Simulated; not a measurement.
# λ, α²F and ρ(T) of ZnRe in the Bh ordering, part 3 of 4

How good a conductor is ZnRe in the Bh ordering when only phonons scatter, and how much computing does the answer need?

DFT PBEsol, scalar-relativistic, plane waves, PAW.

So far. Step 6 (Lattice stability: q 3×3×2, k 9×9×6): Among the solved wavevectors the lowest mode, translations apart, is 48.8 cm⁻¹, so these are real on this k mesh. This mesh lacks the wavevector at which the coarser one was unstable. The relaxed cell has a = 2.715, c = 4.411 Å (conventional setting).

The structure was built from a prototype and need not be the compound's stable phase.

### 7. Electron–phonon run: q 3×3×2, k 9×9×6, scattering 18×18×8

Phonons, couplings and the Boltzmann equation in one run.

File input.yaml:

```yaml
crystal:
  lattice:
    - [2.7146968689, -2.8364e-06, 0.0]
    - [-1.3573459781, 2.3509978702, 0.0]
    - [0.0, 0.0, 4.4107747774]
  atoms:
    - { symbol: Re, position: [0.3333333333, 0.6666666667, 0.25] }
    - { symbol: Zn, position: [0.6666666667, 0.3333333333, 0.75] }
kpoints:
  mp_grid: { grid: [9, 9, 6] }
hamiltonian:
  xc: pbesol
scf:
  occupations: { method: methfessel_paxton, width: 0.2 }
output:
  eigenvalues: true
phonons:
  method: dfpt
  qmesh: [3, 3, 2]
  temperatures: { t_max: 1000, t_step: 50 }
  qpath:
    path:
      - [[0.0, 0.0, 0.0], [0.5, 0.0, 0.0], [0.33333333, 0.33333333, 0.0], [0.0, 0.0, 0.0], [0.0, 0.0, 0.5], [0.5, 0.0, 0.5], [0.33333333, 0.33333333, 0.5], [0.0, 0.0, 0.5]]
      - [[0.5, 0.0, 0.5], [0.5, 0.0, 0.0]]
      - [[0.33333333, 0.33333333, 0.5], [0.33333333, 0.33333333, 0.0]]
    npoints: 10
  electrical_resistivity:
    mesh: [18, 18, 8]
    temperatures: [20.0, 50.0, 77.0, 100.0, 150.0, 200.0, 300.0, 400.0, 600.0, 800.0]
```

The run is started by

```console
$ dft run input.yaml --threads 4 --pin off --max-ram 8192MiB --backend cpu --events-out ev --progress --plain --runs-dir out
```

Numbers of over 12 decimals in the logs are rounded to 6 here.

The program printed:

```text
[...]
Crystal: 2 atoms, lattice volume = 28.151 Å³
Basis set: ecut = 420 eV, 549 PW (Γ), exchange–correlation on 40×40×60 points (8 copies of the dense FFT grid, shifted against one another)
Bands: 18, of which v1, the nominal top of the filled ones, is band 14 counted from 1 (13 counted from 0)
Symmetry: 12 space group operations
k-points: 48 of 486 (time reversal used)
[...]
SCF iter   1: F=—  HF=-14017.679110 eV  |F-HF|=—  |Δ(HF+E_count)|=         —  Δρ=1.09e-2  dr2=6.20e-2  ethr=1.77e-3  ⟨swp⟩=4.9  Hψ=4085  notcnv=0
[...]
SCF iter   9: F=-14017.662711 eV  HF=-14017.662711 eV  |F-HF|=3.64e-12  |Δ(HF+E_count)|=    0.00e0  S|Δr|=    0.00e0  Δρ=3.33e-8  dr2=1.64e-13  ethr=1.00e-12  ⟨swp⟩=5.0  Hψ=3612  notcnv=0
SCF 1 converged in 9 iterations: F = -14017.662711 eV  dr2 = 1.64e-13
[...]
SCF iter   1: F=—  HF=-14017.679110 eV  |F-HF|=—  |Δ(HF+E_count)|=         —  Δρ=1.09e-2  dr2=6.20e-2  ethr=1.77e-3  ⟨swp⟩=4.9  Hψ=4085  notcnv=0
[...]
SCF iter   9: F=-14017.662711 eV  HF=-14017.662711 eV  |F-HF|=0.00e0  |Δ(HF+E_count)|=    0.00e0  S|Δr|=    0.00e0  Δρ=3.31e-8  dr2=1.60e-13  ethr=1.00e-12  ⟨swp⟩=2.9  Hψ=1916  notcnv=0
SCF 2 converged in 9 iterations: F = -14017.662711 eV  dr2 = 1.60e-13
[...]
SCF converged after 9 iterations
[...]
Free energy (F): -14017.662711 eV
[...]
Internal energy: -14017.663137 eV  (E = F + TS)
E sigma→0 (E₀):  -14017.662818 eV
Entropy (-TS):   0.000426 eV (0.213 meV/atom)
Fermi energy:    18.521548 eV
[...]
--- Band table (eV; the first three rows and the last of 48) ---
  k-point 0: bands = [... 10 lower, 13.3332, 16.9260, 17.1111, 17.1111, 20.2962, 20.2962, 23.6990, 32.4732]
  k-point 1: bands = [... 10 lower, 13.0255, 16.3012, 17.1358, 17.1358, 20.2785, 20.2785, 24.8204, 32.4579]
  k-point 2: bands = [... 10 lower, 12.1026, 15.5022, 17.1871, 17.1871, 20.2412, 20.2412, 26.9836, 32.4383]
  k-point 47: bands = [... 10 lower, 15.0613, 15.8168, 16.4935, 18.6892, 19.8012, 23.5429, 24.8095, 25.5755]
[...]
ASR residual: 1.907e-5 → 0.000e0 eV/Å²; symmetrization residual: 2.712e-7 eV/Å²
  ASR residual per site (eV/Å²): 1.91e-5 9.63e-6
  Γ frequencies (cm⁻¹): 0.00 0.00 0.00 110.02 110.02 249.35
--- Phonons (arbitrary-q DFPT): 6 irreducible q on the 3×3×2 mesh ---
[...]
interpolated dispersion: 93 rows × 6 modes
[...]
--- Electrical resistivity: potentials and phonons of a 3×3×2 supercell ---
  scattering by harmonic phonons alone, with no dipole-dipole term; scattering by other electrons, impurities, surfaces and spin disorder is left out, and so is spin–orbit coupling
  the resistivity is that of a variational response, whose dependence on the energy is improved iteratively
  at the Fermi level of each mesh (of a tensor a third of its trace):
           mesh   spin    states/(eV spin)  plasma energy (eV)         λ      λ_tr    ħω_log (meV)
        18×18×8                     0.5872              6.3789    0.6233    0.6699          13.227
          9×9×4                     0.6711              6.6704    0.6625    0.6971          13.147
  resistivity on the deck's mesh, µΩ·cm:
     T (K)       trace/3  mesh converged            xx            yy            zz    lowest order   relaxation time
     20.00     4.8070e-2              no     2.7763e-2     2.7763e-2     8.8684e-2       9.9678e-2         5.6897e-2
     50.00      1.4901e0              no     9.5858e-1     9.5858e-1      2.5533e0        1.8752e0          1.5036e0
     77.00      3.9337e0              no      2.5613e0      2.5613e0      6.6784e0        4.3505e0          3.9098e0
    100.00      6.1177e0              no      3.9832e0      3.9832e0      1.0387e1        6.5120e0          6.0663e0
    150.00      1.0628e1              no      6.9067e0      6.9067e0      1.8071e1        1.1040e1          1.0535e1
    200.00      1.4855e1              no      9.6568e0      9.6568e0      2.5251e1        1.5354e1          1.4729e1
    300.00      2.2831e1              no      1.4926e1      1.4926e1      3.8641e1        2.3586e1          2.2646e1
    400.00      3.0423e1              no      2.0075e1      2.0075e1      5.1118e1        3.1507e1          3.0182e1
    600.00      4.4831e1              no      3.0289e1      3.0289e1      7.3914e1        4.6819e1          4.4485e1
    800.00      5.8444e1              no      4.0530e1      4.0530e1      9.4272e1        6.1661e1          5.8007e1
  mean free path at 20 K (of a tensor a third of its trace): 3423 nm by what each carries, 2219 by the Fermi surface alone
  Hall coefficient in a weak field at 20 K (a third of the trace): -1.091e-10 m³/C (as a tensor it moves by 20.5 % between the two finest meshes); by each state's relaxation time: -7.275e-11 m³/C; by a constant relaxation time: -8.516e-11 m³/C
[...]
the resistivity times a path that all electrons share, by the Fermi surface of the deck's mesh alone (a third of the trace): 1.074e-15 Ω·m²
  not converged in the mesh (λ; λ_tr; the resistivity at 20 K by 165.80 %; the resistivity at 50 K by 126.58 %; the resistivity at 77 K by 120.36 %; the resistivity at 100 K by 118.87 %; the resistivity at 150 K by 118.59 %; the resistivity at 200 K by 119.53 %; the resistivity at 300 K by 122.74 %; the resistivity at 400 K by 126.71 %; the resistivity at 600 K by 134.81 %; the resistivity at 800 K by 141.31 %): betw [...]
  vibrations of 18 cells: unjudged by the run; compare a larger repeat
  the changes of the potential over all sites missed a rigid shift's by 0.00 % (the site terms' by 0.01 %)
  at the force constants' own smearing the fine mesh and the k-points of their solves give squared frequencies that differ by 53.4 % of the larger at the most, at (0.3333, 0.3333, 0)
```

Wall time 3.8 min (4 threads of Arm Neoverse V1, shared host); peak memory 2.3 GiB.

Numbers from this step:

| Property | Result |
| --- | --- |
| resistivity at 300 K | 22.83 μΩ cm, mean of the axes |
| coupling constant λ | 0.6233 |
| density of states at the Fermi level | 0.5872 states/eV a spin and cell |
| log mean phonon energy ħω_log | 13.23 meV |
| transport coupling constant λ_tr | 0.7018, 0.7018, 0.6061 (xx, yy, zz) |
| Drude plasma energy | 7.227, 7.227, 4.197 eV (xx, yy, zz) |
| resistivity times mean free path | 6.111, 6.111, 20 × 10⁻¹⁶ Ω m² (xx, yy, zz) |
| second-moment phonon energy ħω₂ | 14.9 meV, from the broadened α²F curve |
| coupling λ by branch | 0.252, 0.13, 0.093, 0.106, 0.0246, 0.0167 (branches by rank of frequency) |

The Eliashberg function α²F has structure finer than the step of the table below, so its rows give means over 1 meV, whole bins alone (the curve runs from 0.121 to 30.9 meV). Peaks (meV: height): α²F 14.9: 0.561, 17.8: 0.564, 20.5: 0.286, 24.1: 0.0995, 28.7: 0.171; α²F tr 15.2: 0.542, 17.8: 0.676, 20.5: 0.287, 28.7: 0.220.

Table of Eliashberg function α²F by phonon energy; means over each step:

| phonon energy (meV) | α²F | α²F tr |
| --- | --- | --- |
| 1 | 2.9e-5 | 0 |
| 2 | 4.7e-4 | 6.6e-5 |
| 3 | 0.00212 | 5.3e-4 |
| 4 | 0.00464 | 0.00188 |
| 5 | 0.0133 | 0.0106 |
| 6 | 0.0375 | 0.0412 |
| 7 | 0.0583 | 0.0658 |
| 8 | 0.108 | 0.116 |
| 9 | 0.191 | 0.203 |
| 10 | 0.215 | 0.227 |
| 11 | 0.267 | 0.288 |
| 12 | 0.234 | 0.255 |
| 13 | 0.263 | 0.273 |
| 14 | 0.414 | 0.403 |
| 15 | 0.536 | 0.512 |
| 16 | 0.351 | 0.415 |
| 17 | 0.310 | 0.395 |
| 18 | 0.417 | 0.513 |
| 19 | 0.202 | 0.245 |
| 20 | 0.171 | 0.196 |
| 21 | 0.158 | 0.164 |
| 22 | 0.0261 | 0.0236 |
| 23 | 0.0294 | 0.0316 |
| 24 | 0.0720 | 0.0608 |
| 25 | 0.0610 | 0.0586 |
| 26 | 0.0165 | 0.0154 |
| 27 | 0.0271 | 0.0196 |
| 28 | 0.0585 | 0.0580 |
| 29 | 0.119 | 0.151 |
| 30 | 0.0295 | 0.0279 |

Resistivity, by row:

| T (K) | ρ_xx (μΩ cm) | ρ_yy | ρ_zz | ρ by Ziman's lowest order, mean | ρ by relaxation times, mean | within 2 % of the coarser mesh |
| --- | --- | --- | --- | --- | --- | --- |
| 20 | 0.02776 | 0.02776 | 0.08868 | 0.09968 | 0.0569 | no |
| 50 | 0.9586 | 0.9586 | 2.553 | 1.875 | 1.504 | no |
| 77 | 2.561 | 2.561 | 6.678 | 4.351 | 3.91 | no |
| 100 | 3.983 | 3.983 | 10.39 | 6.512 | 6.066 | no |
| 150 | 6.907 | 6.907 | 18.07 | 11.04 | 10.54 | no |
| 200 | 9.657 | 9.657 | 25.25 | 15.35 | 14.73 | no |
| 300 | 14.93 | 14.93 | 38.64 | 23.59 | 22.65 | no |
| 400 | 20.08 | 20.08 | 51.12 | 31.51 | 30.18 | no |
| 600 | 30.29 | 30.29 | 73.91 | 46.82 | 44.49 | no |
| 800 | 40.53 | 40.53 | 94.27 | 61.66 | 58.01 | no |

The run reports squared frequencies that differ by up to 53 % between the solve mesh and the fine mesh. By its own test the run is not converged in the mesh. λ = 0.623 and 22.8 μΩ cm at 300 K. The run's own test puts 123 % between its two finest meshes on the component of the resistivity at 300 K that moves most, so it is not converged. A coarser mesh gave an imaginary mode at a wavevector that this mesh lacks.

(Part 3 of 4 ends here.)

[Logs are printed without paths, hosts, clocks, repeated set-up lines and the standing remarks that a program may print on its own settings, such as how far it seeks lower states.]

[Hosts, paths, dates, database ids (printed as entryN), source tags and the programs' standing remarks are cut or masked in the printed files.]
